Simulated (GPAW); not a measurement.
Computed results, one entry a study.

### Work function of 1T-SbSI monolayer at several levels

The cell holds 3 atoms: 1 I, 1 Sb and 1 S. Cell: a = 4.084 Å, b = 4.084 Å, c = 17.446 Å, α = 90.0°, β = 90.0°, γ = 120.0°. Vacuum lies along c.

```xyz
3
Lattice="4.0838 0.0000 0.0000 -2.0419 3.5367 0.0000 0.0000 0.0000 17.4461" Properties=species:S:1:pos:R:3
I     2.0419    1.1789    7.0000
Sb    0.0000    0.0000    9.1394
S     0.0000    2.3578   10.4461
```

* method: GPAW, PAW setups; slab in vacuum (and 2 further levels or steps)
* program: GPAW 26.7.0
* settings of one run: mode pw, cutoff 400 eV, PBE, k mesh (9, 9), fermi-dirac smearing, smearing width 0.05 eV, nbands 160, dipole on, probe 4.8 Å, vac 7 Å
* cost: 9 runs, 22 min in all on 1 thread of Arm Neoverse N1, shared host (the runs of this entry)
* notes: The levels nearest the Fermi level on the mesh lie 1.57 eV apart, so the slab is gapped there: the smearing puts the Fermi level inside the gap, and from either face the ionisation energy is the work function plus 0.83 eV. Both are Kohn-Sham levels on the mesh, and semilocal gaps are too small, so the affinity tends to come out too large and the ionisation energy too small. Work functions of a gapped slab move with the place of the Fermi level in the gap; over the runs without a planted fault the highest filled level on the mesh lies 6.01 (lcao) to 6.53 eV (vdW-DF2) under the upper vacuum level. The relaxation of atoms and cell ran in a fully periodic cell without the dipole layer, so the atoms of this polar layer felt a small spurious field. The layer’s cell and atoms come from the relaxation; spin-orbit coupling and temperature are left out.
* work function, upper and lower face (Fermi level placed in the gap by the smearing): 5.297 and 4.887 eV
* ionisation energy from the upper face (highest filled level on the mesh): 6.13 eV
* electron affinity from the upper face (lowest empty Kohn-Sham level on the mesh): 4.56 eV
* dipole along the normal: -0.0328 e Å

With plane waves and PBE the ionisation energy from the upper face is 6.13 eV and the Kohn-Sham electron affinity 4.56 eV. The two faces differ by 0.41 eV, the step that the slab's dipole makes (e p/(ε0 A) gives 0.41 eV), so the dipole layer is needed.

[Logs are printed without paths, hosts, clocks, repeated set-up lines and the standing remarks that a program may print on its own settings, such as how far it seeks lower states.]

[Hosts, paths, dates, database ids (printed as entryN), source tags and the programs' standing remarks are cut or masked in the printed files.]
